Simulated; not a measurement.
**A breaking trace: apex to apex contact, between Cu (111) faces with pyramids**

Wanted: the geometry, energy and conductance at each step of a pull.

Main program and level: unnamed code; DFT PBE, plane waves, PAW; relaxation of a junction, electrodes held but for their tips, in the first sound run; inputs show where later runs differ.

Report form: the programs' logs are mostly left out.

## 1. Set-up

The cell holds 62 atoms: 62 Cu. Cell: a = 7.700 Å, b = 7.700 Å, c = 19.879 Å, α = 90.0°, β = 90.0°, γ = 60.0°. Regions: lower lead, 31 atoms (31 Cu); upper lead, 31 atoms (31 Cu). The structure is stacked along c, and the current runs across the ab planes.

## 2. Relaxing the junction, displacement -1 Å

The electrodes' tips relax, while 54 atoms stay at the lead's spacing, so that the ends still repeat as a lead. A lower cutoff serves here, since only the geometry is wanted. The trace starts at a displacement of -1.0 Å from the geometry as built.

The input, input.yaml:

```yaml
crystal:
  lattice:
    - [7.7003928471, 0.0, 0.0]
    - [3.8501964236, 6.6687358247, 0.0]
    - [0.0, 0.0, 19.8787417418]
  atoms:
    - { symbol: Cu, position: [0.722222222, 0.722222222, 0.0] }
    - { symbol: Cu, position: [0.722222222, 0.055555556, 0.0] }
    - { symbol: Cu, position: [0.722222222, 0.388888889, 0.0] }
    - { symbol: Cu, position: [0.055555556, 0.722222222, 0.0] }
    - { symbol: Cu, position: [0.055555556, 0.055555556, 0.0] }
    - { symbol: Cu, position: [0.055555556, 0.388888889, 0.0] }
    - { symbol: Cu, position: [0.388888889, 0.722222222, 0.0] }
    - { symbol: Cu, position: [0.388888889, 0.055555556, 0.0] }
[... 50 atom lines left out ...]
    - { symbol: Cu, position: [0.944444444, 0.277777778, 0.894571724] }
    - { symbol: Cu, position: [0.277777778, 0.611111111, 0.894571724] }
    - { symbol: Cu, position: [0.277777778, 0.944444444, 0.894571724] }
    - { symbol: Cu, position: [0.277777778, 0.277777778, 0.894571724] }
kpoints:
  mp_grid: { grid: [2, 2, 1] }
scf:
  occupations: { method: fermi_dirac, width: 0.1 }
hamiltonian:
  xc: pbe
relax:
  constraints:
    - { sites: [0, 1, 2, 3, 4, 5, 6, 7, 8, 9, 10, 11, 12, 13, 14, 15, 16, 17, 18, 19, 20, 21, 22, 23, 24, 25, 26, 35, 36, 37, 38, 39, 40, 41, 42, 43, 44, 45, 46, 47, 48, 49, 50, 51, 52, 53, 54, 55, 56, 57, 58, 59, 60, 61] }
  f_tol: 0.06
  max_steps: 35
basis:
  ecutwfc: "350 eV"
```

Started as:

```console
$ dft run input.yaml --threads 8 --pin off --max-ram 20480MiB --backend cpu --events-out ev --progress --plain --runs-dir out
```

It took 69 s on 8 threads of Intel Xeon at 2.70GHz, shared host; peak memory 4.7 GiB; 7.7 min of CPU time.

Relaxation path:

```
step  energy less that of the first step (eV)  largest force component (eV/Å)
   1                                   0.0000                          1.5528
   2                                  -0.8947                          0.8539
   3                                  -1.1495                          0.1656
   4                                  -1.1524                          0.0233
```

The run keeps the 12 symmetry operations that it works with, so distortions that break them were not tested.

The atoms that moved most (Å):

```csv
atom,dx,dy,dz,length
Cu29,0.036,-0.021,-0.199,0.203
Cu28,-0.036,-0.021,-0.199,0.203
Cu30,0.000,0.041,-0.199,0.203
Cu34,-0.036,0.021,0.199,0.203
Cu35,0.000,-0.041,0.199,0.203
Cu33,0.036,0.021,0.199,0.203
Cu31,0.000,0.000,-0.093,0.093
Cu32,0.000,0.000,0.093,0.093
```

Numbers from this step:

```
energy at zero smearing : -410744.8298 eV
```

The largest force component on a free atom ends at 0.023 eV/Å, under the limit of 0.06. 

## 3. Transmission between the leads, displacement -1 Å

This step: DFT PBE, plane waves, PAW; transmission of a junction between electrodes.

The cell is now read as a scatterer between two semi-infinite leads, named by two sites one period apart. The scattering states in its self-consistent potential are matched to the leads' states at each energy. A mesh across the current samples the surface zone of the faces.

The input, input.yaml:

```yaml
crystal:
  lattice:
    - [7.7003928471, 0.0, 0.0]
    - [3.8501964236, 6.6687358247, 0.0]
    - [0.0, 0.0, 19.8787417418]
  atoms:
    - { symbol: Cu, position: [0.722222222, 0.722222222, -1.0e-10] }
    - { symbol: Cu, position: [0.722222222, 0.055555556, -1.0e-10] }
    - { symbol: Cu, position: [0.722222222, 0.388888889, -1.0e-10] }
    - { symbol: Cu, position: [0.055555556, 0.722222222, -1.0e-10] }
    - { symbol: Cu, position: [0.0555555557, 0.0555555557, -1.0e-10] }
    - { symbol: Cu, position: [0.0555555557, 0.3888888887, -1.0e-10] }
    - { symbol: Cu, position: [0.388888889, 0.722222222, -1.0e-10] }
    - { symbol: Cu, position: [0.3888888887, 0.0555555557, -1.0e-10] }
[... 50 atom lines left out ...]
    - { symbol: Cu, position: [0.944444444, 0.277777778, 0.8945717239] }
    - { symbol: Cu, position: [0.277777778, 0.611111111, 0.8945717239] }
    - { symbol: Cu, position: [0.277777778, 0.944444444, 0.8945717239] }
    - { symbol: Cu, position: [0.277777778, 0.277777778, 0.8945717239] }
kpoints:
  mp_grid: { grid: [4, 4, 1] }
scf:
  occupations: { method: fermi_dirac, width: 0.1 }
hamiltonian:
  xc: pbe
output:
  transmission:
    leads: [[53, 0]]
    e_range: [-0.28, 0.28]
    de: 0.035
    kmesh: [4, 4]
  write_potential: true
  write_density: true
  volumetric_format: npy
```

Wall time 10 min (8 threads); peak memory 11 GiB.

This step gave:

- energy at zero smearing: -410747.1916 eV
- transmission at the energy nearest the Fermi level, one spin: 1.012
- step of the lead's Hamiltonian: 27.6 meV
- conductance of the junction: 1.010 G₀
- conductance of the bulk lead, a 3×3 cell, mean over the mesh: 7.307 G₀
- channels of the bulk lead, one spin, mean over the mesh: 7.312

The transmission, one spin by energy, zero at the Fermi level:

```csv
energy (eV),"transmission, one spin"
-0.280,1.07
-0.245,1.06
-0.210,1.05
-0.175,1.02
-0.140,0.953
-0.105,0.835
-0.070,0.875
-0.035,0.940
0.000,1.01
0.035,1.08
0.070,1.13
0.105,1.17
0.140,1.20
0.175,1.21
0.210,1.23
0.245,1.24
0.280,1.25
```

Table of open channels of the lead, one spin by energy, zero at the Fermi level:

| energy (eV) | open channels of the lead, one spin |
| --- | --- |
| -0.280 | 7.31 |
| -0.245 | 7.69 |
| -0.210 | 7.69 |
| -0.175 | 7.69 |
| -0.140 | 7.69 |
| -0.105 | 7.31 |
| -0.070 | 7.31 |
| -0.035 | 7.31 |
| 0.000 | 7.31 |
| 0.035 | 7.31 |
| 0.070 | 7.31 |
| 0.105 | 7.31 |
| 0.140 | 7.31 |
| 0.175 | 7.31 |
| 0.210 | 7.31 |
| 0.245 | 7.31 |
| 0.280 | 7.31 |

The planar mean of the electrostatic potential energy, less the Fermi level oscillates, so the rows of the table below give means over windows of 2.21 Å about each position, cut where the curve ends. Its maxima inside the range that stand out by 2 % of the span (Å: eV): 1.0: 0.136, 3.1: 0.0542, 5.3: 0.825, 7.1: 2.69, 8.8: 4.10, 10.7: 2.65, 12.5: 0.834, 14.6: 0.0375, 16.8: 0.0730, 18.8: 0.130. Its minima: 2.1: -17.2, 4.1: -17.0, 6.0: -2.72, 7.8: 2.01, 10.0: 2.00, 11.6: -2.70, 13.5: -17.1, 15.8: -17.1, 17.8: -17.2.

The planar mean of the electrostatic potential energy, less the Fermi level by z; means over each step:

z (Å), planar mean of the electrostatic potential energy, less the Fermi level (eV) and a bar from the least value:
```
     1.10       -9.0 
     3.31       -9.0 
     5.53       -3.1 ###############
     7.73        2.5 ##############################
     9.95        2.7 ##############################
    12.16       -2.4 #################
    14.37       -8.9 
    16.57       -9.0 
    18.79       -8.4 ##
```

By hand: the program gives 1.5245 × 10^14 S/m² over the cell's cross-section of 51.35 Å² = 5.135 × 10^-19 m², so one cell conducts 7.829 × 10^-5 S. Divided by G0 = 2e²/h = 7.748 × 10^-5 S this is 1.01 G0, a resistance of 12.8 kΩ.

The conductance is 1.01 G₀. The lead's Hamiltonian steps by 27.6 meV, which the program calls too much for a lead. The largest term of the program's error estimate is 37 %, from the k-mesh.

## 4. Relaxation of the scattering region, displacement -0.7 Å

This step: DFT PBE, plane waves, PAW; relaxation of a junction, electrodes held but for their tips.

The electrodes are moved to a displacement of -0.7 Å, starting from the last relaxed geometry, with the added length put in thirds behind each tip atom and into one gap between the tips; the free atoms then relax.

The cell differs from the one that the last finished run ended in (c 19.879 → 20.179 Å).

The input, input.yaml:

```yaml
crystal:
  lattice:
    - [7.7003928471, 0.0, 0.0]
    - [3.8501964236, 6.6687358247, 0.0]
    - [0.0, 0.0, 20.1787417418]
  atoms:
    - { symbol: Cu, position: [0.722222222, 0.722222222, 0.0] }
    - { symbol: Cu, position: [0.722222222, 0.055555556, 0.0] }
    - { symbol: Cu, position: [0.722222222, 0.388888889, 0.0] }
    - { symbol: Cu, position: [0.055555556, 0.722222222, 0.0] }
    - { symbol: Cu, position: [0.055555556, 0.055555556, 0.0] }
    - { symbol: Cu, position: [0.055555556, 0.388888889, 0.0] }
    - { symbol: Cu, position: [0.388888889, 0.722222222, 0.0] }
    - { symbol: Cu, position: [0.388888889, 0.055555556, 0.0] }
[... 50 atom lines left out ...]
    - { symbol: Cu, position: [0.944444444, 0.277777778, 0.89613914] }
    - { symbol: Cu, position: [0.277777778, 0.611111111, 0.89613914] }
    - { symbol: Cu, position: [0.277777778, 0.944444444, 0.89613914] }
    - { symbol: Cu, position: [0.277777778, 0.277777778, 0.89613914] }
kpoints:
  mp_grid: { grid: [2, 2, 1] }
scf:
  occupations: { method: fermi_dirac, width: 0.1 }
hamiltonian:
  xc: pbe
relax:
  constraints:
    - { sites: [0, 1, 2, 3, 4, 5, 6, 7, 8, 9, 10, 11, 12, 13, 14, 15, 16, 17, 18, 19, 20, 21, 22, 23, 24, 25, 26, 35, 36, 37, 38, 39, 40, 41, 42, 43, 44, 45, 46, 47, 48, 49, 50, 51, 52, 53, 54, 55, 56, 57, 58, 59, 60, 61] }
  f_tol: 0.06
  max_steps: 35
basis:
  ecutwfc: "350 eV"
```

Run time: 53 s. Hardware: 8 threads; peak memory 4.7 GiB.

The steps of the relaxation:

```csv
step,energy less that of the first step (eV),largest force component (eV/Å)
1,0.0000,0.2825
2,-0.0302,0.1962
3,-0.0532,0.0182
```

The run keeps the 12 symmetry operations that it works with, so distortions that break them were not tested.

The atoms that moved most (Å):

```
atom      dx      dy      dz  length
Cu33  -0.036  -0.021  -0.025   0.048
Cu34   0.036  -0.021  -0.025   0.048
Cu35   0.000   0.041  -0.025   0.048
Cu29  -0.036   0.021   0.025   0.048
Cu30   0.000  -0.041   0.025   0.048
Cu28   0.036   0.021   0.025   0.048
Cu32   0.000   0.000  -0.019   0.019
Cu31   0.000   0.000   0.019   0.019
```

By hand: the energy changes by -0.3018 eV over 0.30 Å, a mean force of -1.006 eV/Å × 1.602 = -1.61 nN, on the relaxations' thin mesh.

The largest force component on a free atom ends at 0.018 eV/Å, under the limit of 0.06. 

## 5. The open system, displacement -0.7 Å

This step: DFT PBE, plane waves, PAW; transmission of a junction between electrodes.

The transmission is computed for this geometry in the same way.

The input, input.yaml:

```yaml
crystal:
  lattice:
    - [7.7003928471, 0.0, 0.0]
    - [3.8501964236, 6.6687358247, 0.0]
    - [0.0, 0.0, 20.1787417418]
  atoms:
    - { symbol: Cu, position: [0.722222222, 0.722222222, -1.0e-10] }
    - { symbol: Cu, position: [0.722222222, 0.055555556, -1.0e-10] }
    - { symbol: Cu, position: [0.722222222, 0.388888889, -1.0e-10] }
    - { symbol: Cu, position: [0.055555556, 0.722222222, -1.0e-10] }
    - { symbol: Cu, position: [0.0555555557, 0.0555555557, -1.0e-10] }
    - { symbol: Cu, position: [0.0555555557, 0.3888888887, -1.0e-10] }
    - { symbol: Cu, position: [0.388888889, 0.722222222, -1.0e-10] }
    - { symbol: Cu, position: [0.3888888887, 0.0555555557, -1.0e-10] }
[... 50 atom lines left out ...]
    - { symbol: Cu, position: [0.944444444, 0.277777778, 0.8961391399] }
    - { symbol: Cu, position: [0.277777778, 0.611111111, 0.8961391399] }
    - { symbol: Cu, position: [0.277777778, 0.944444444, 0.8961391399] }
    - { symbol: Cu, position: [0.277777778, 0.277777778, 0.8961391399] }
kpoints:
  mp_grid: { grid: [4, 4, 1] }
scf:
  occupations: { method: fermi_dirac, width: 0.1 }
hamiltonian:
  xc: pbe
output:
  transmission:
    leads: [[53, 0]]
    e_range: [-0.28, 0.28]
    de: 0.035
    kmesh: [4, 4]
  write_potential: true
  write_density: true
  volumetric_format: npy
```

It took 9.1 min on 8 threads; peak memory 11 GiB; 59 min of CPU time.

Numbers from this step:

| Property | Result |
| --- | --- |
| energy at zero smearing | -410747.4945 eV |
| transmission at the energy nearest the Fermi level, one spin | 1.019 |
| step of the lead's Hamiltonian | 27.2 meV |
| conductance of the junction | 1.004 G₀ |
| conductance of the bulk lead, a 3×3 cell, mean over the mesh | 7.306 G₀ |

Table of transmission, one spin by energy, zero at the Fermi level:

| energy (eV) | transmission, one spin |
| --- | --- |
| -0.280 | 1.03 |
| -0.245 | 1.02 |
| -0.210 | 1.00 |
| -0.175 | 0.970 |
| -0.140 | 0.892 |
| -0.105 | 0.789 |
| -0.070 | 0.845 |
| -0.035 | 0.935 |
| 0.000 | 1.02 |
| 0.035 | 1.08 |
| 0.070 | 1.11 |
| 0.105 | 1.11 |
| 0.140 | 1.12 |
| 0.175 | 1.12 |
| 0.210 | 1.12 |
| 0.245 | 1.12 |
| 0.280 | 1.12 |

The conductance is 1.00 G₀. The conductance is 0.99 times that of the last run that gave one. The lead's Hamiltonian steps by 27.2 meV, which the program calls too much for a lead. The largest term of the program's error estimate is 17 %, from the k-mesh.

## 6. Relaxing the junction, displacement -0.4 Å

This step: DFT PBE, plane waves, PAW; relaxation of a junction, electrodes held but for their tips.

The electrodes are moved to a displacement of -0.4 Å, starting from the last relaxed geometry, with the added length put in thirds behind each tip atom and into one gap between the tips; the free atoms then relax.

The cell differs from the one that the last finished run ended in (c 20.179 → 20.479 Å).

The input, input.yaml:

```yaml
crystal:
  lattice:
    - [7.7003928471, 0.0, 0.0]
    - [3.8501964236, 6.6687358247, 0.0]
    - [0.0, 0.0, 20.4787417418]
  atoms:
    - { symbol: Cu, position: [0.722222222, 0.722222222, 0.0] }
    - { symbol: Cu, position: [0.722222222, 0.055555556, 0.0] }
    - { symbol: Cu, position: [0.722222222, 0.388888889, 0.0] }
    - { symbol: Cu, position: [0.055555556, 0.722222222, 0.0] }
    - { symbol: Cu, position: [0.055555556, 0.055555556, 0.0] }
    - { symbol: Cu, position: [0.055555556, 0.388888889, 0.0] }
    - { symbol: Cu, position: [0.388888889, 0.722222222, 0.0] }
    - { symbol: Cu, position: [0.388888889, 0.055555556, 0.0] }
[... 50 atom lines left out ...]
    - { symbol: Cu, position: [0.944444444, 0.277777778, 0.897660633] }
    - { symbol: Cu, position: [0.277777778, 0.611111111, 0.897660633] }
    - { symbol: Cu, position: [0.277777778, 0.944444444, 0.897660633] }
    - { symbol: Cu, position: [0.277777778, 0.277777778, 0.897660633] }
kpoints:
  mp_grid: { grid: [2, 2, 1] }
scf:
  occupations: { method: fermi_dirac, width: 0.1 }
hamiltonian:
  xc: pbe
relax:
  constraints:
    - { sites: [0, 1, 2, 3, 4, 5, 6, 7, 8, 9, 10, 11, 12, 13, 14, 15, 16, 17, 18, 19, 20, 21, 22, 23, 24, 25, 26, 35, 36, 37, 38, 39, 40, 41, 42, 43, 44, 45, 46, 47, 48, 49, 50, 51, 52, 53, 54, 55, 56, 57, 58, 59, 60, 61] }
  f_tol: 0.06
  max_steps: 35
basis:
  ecutwfc: "350 eV"
```

Run time: 64 s. Hardware: 8 threads; peak memory 4.7 GiB; 7 min of CPU time.

Step by step:

```csv
step,energy less that of the first step (eV),largest force component (eV/Å)
1,0.0000,0.2310
2,-0.0184,0.1448
3,-0.0318,0.0092
```

Forces are held to the 12 operations that the run works with; a distortion that breaks them can't arise in this run.

The atoms that moved most (Å):

```csv
atom,dx,dy,dz,length
Cu35,0.000,0.023,-0.028,0.036
Cu34,0.020,-0.012,-0.028,0.036
Cu33,-0.020,-0.012,-0.028,0.036
Cu29,-0.020,0.012,0.028,0.036
Cu28,0.020,0.012,0.028,0.036
Cu30,0.000,-0.023,0.028,0.036
Cu32,0.000,0.000,-0.012,0.012
Cu31,0.000,0.000,0.012,0.012
```

The largest force component on a free atom ends at 0.009 eV/Å, under the limit of 0.06. 

## 7. The open system, displacement -0.4 Å

This step: DFT PBE, plane waves, PAW; transmission of a junction between electrodes.

The input, input.yaml:

```yaml
crystal:
  lattice:
    - [7.7003928471, 0.0, 0.0]
    - [3.8501964236, 6.6687358247, 0.0]
    - [0.0, 0.0, 20.4787417418]
  atoms:
    - { symbol: Cu, position: [0.722222222, 0.722222222, -1.0e-10] }
    - { symbol: Cu, position: [0.722222222, 0.055555556, -1.0e-10] }
    - { symbol: Cu, position: [0.722222222, 0.388888889, -1.0e-10] }
    - { symbol: Cu, position: [0.055555556, 0.722222222, -1.0e-10] }
    - { symbol: Cu, position: [0.0555555557, 0.0555555557, -1.0e-10] }
    - { symbol: Cu, position: [0.0555555557, 0.3888888887, -1.0e-10] }
    - { symbol: Cu, position: [0.388888889, 0.722222222, -1.0e-10] }
    - { symbol: Cu, position: [0.3888888887, 0.0555555557, -1.0e-10] }
[... 50 atom lines left out ...]
    - { symbol: Cu, position: [0.944444444, 0.277777778, 0.8976606329] }
    - { symbol: Cu, position: [0.277777778, 0.611111111, 0.8976606329] }
    - { symbol: Cu, position: [0.277777778, 0.944444444, 0.8976606329] }
    - { symbol: Cu, position: [0.277777778, 0.277777778, 0.8976606329] }
kpoints:
  mp_grid: { grid: [4, 4, 1] }
scf:
  occupations: { method: fermi_dirac, width: 0.1 }
hamiltonian:
  xc: pbe
output:
  transmission:
    leads: [[53, 0]]
    e_range: [-0.28, 0.28]
    de: 0.035
    kmesh: [4, 4]
  write_potential: true
  write_density: true
  volumetric_format: npy
```

Wall time 9.8 min (8 threads); peak memory 11 GiB; 63 min of CPU time.

The conductance is 1.00 G₀. The conductance is 1.0 times that of the last run that gave one. The lead's Hamiltonian steps by 27.2 meV, which the program calls too much for a lead. The largest term of the program's error estimate is 8 %, from the steps of its leads' Hamiltonians or their offsets.

## 8. Relaxing the junction, displacement -0.1 Å

This step: DFT PBE, plane waves, PAW; relaxation of a junction, electrodes held but for their tips.

The electrodes are moved to a displacement of -0.1 Å, starting from the last relaxed geometry, with the added length put in thirds behind each tip atom and into one gap between the tips; the free atoms then relax.

The cell differs from the one that the last finished run ended in (c 20.479 → 20.779 Å).

The input, input.yaml:

```yaml
crystal:
  lattice:
    - [7.7003928471, 0.0, 0.0]
    - [3.8501964236, 6.6687358247, 0.0]
    - [0.0, 0.0, 20.7787417418]
  atoms:
    - { symbol: Cu, position: [0.722222222, 0.722222222, 0.0] }
    - { symbol: Cu, position: [0.722222222, 0.055555556, 0.0] }
    - { symbol: Cu, position: [0.722222222, 0.388888889, 0.0] }
    - { symbol: Cu, position: [0.055555556, 0.722222222, 0.0] }
    - { symbol: Cu, position: [0.055555556, 0.055555556, 0.0] }
    - { symbol: Cu, position: [0.055555556, 0.388888889, 0.0] }
    - { symbol: Cu, position: [0.388888889, 0.722222222, 0.0] }
    - { symbol: Cu, position: [0.388888889, 0.055555556, 0.0] }
[... 50 atom lines left out ...]
    - { symbol: Cu, position: [0.944444444, 0.277777778, 0.899138192] }
    - { symbol: Cu, position: [0.277777778, 0.611111111, 0.899138192] }
    - { symbol: Cu, position: [0.277777778, 0.944444444, 0.899138192] }
    - { symbol: Cu, position: [0.277777778, 0.277777778, 0.899138192] }
kpoints:
  mp_grid: { grid: [2, 2, 1] }
scf:
  occupations: { method: fermi_dirac, width: 0.1 }
hamiltonian:
  xc: pbe
relax:
  constraints:
    - { sites: [0, 1, 2, 3, 4, 5, 6, 7, 8, 9, 10, 11, 12, 13, 14, 15, 16, 17, 18, 19, 20, 21, 22, 23, 24, 25, 26, 35, 36, 37, 38, 39, 40, 41, 42, 43, 44, 45, 46, 47, 48, 49, 50, 51, 52, 53, 54, 55, 56, 57, 58, 59, 60, 61] }
  f_tol: 0.06
  max_steps: 35
basis:
  ecutwfc: "350 eV"
```

It took 53 s on 8 threads; peak memory 4.6 GiB.

The steps of the relaxation:

```csv
step,energy less that of the first step (eV),largest force component (eV/Å)
1,0.0000,0.1949
2,-0.0131,0.1234
3,-0.0225,0.0081
```

The run keeps the 12 symmetry operations that it works with, so distortions that break them were not tested.

The atoms that moved most (Å):

| atom | dx | dy | dz | length |
| --- | --- | --- | --- | --- |
| Cu33 | -0.015 | -0.009 | -0.026 | 0.031 |
| Cu34 | 0.015 | -0.009 | -0.026 | 0.031 |
| Cu35 | 0.000 | 0.017 | -0.026 | 0.031 |
| Cu28 | 0.015 | 0.009 | 0.026 | 0.031 |
| Cu30 | 0.000 | -0.017 | 0.026 | 0.031 |
| Cu29 | -0.015 | 0.009 | 0.026 | 0.031 |

The largest force component on a free atom ends at 0.008 eV/Å, under the limit of 0.06. 

(Continued in part 2 of 2.)

[Logs are printed without paths, hosts, clocks, repeated set-up lines and the standing remarks that a program may print on its own settings, such as how far it seeks lower states.]

[Hosts, paths, dates, database ids (printed as entryN), source tags and the programs' standing remarks are cut or masked in the printed files.]
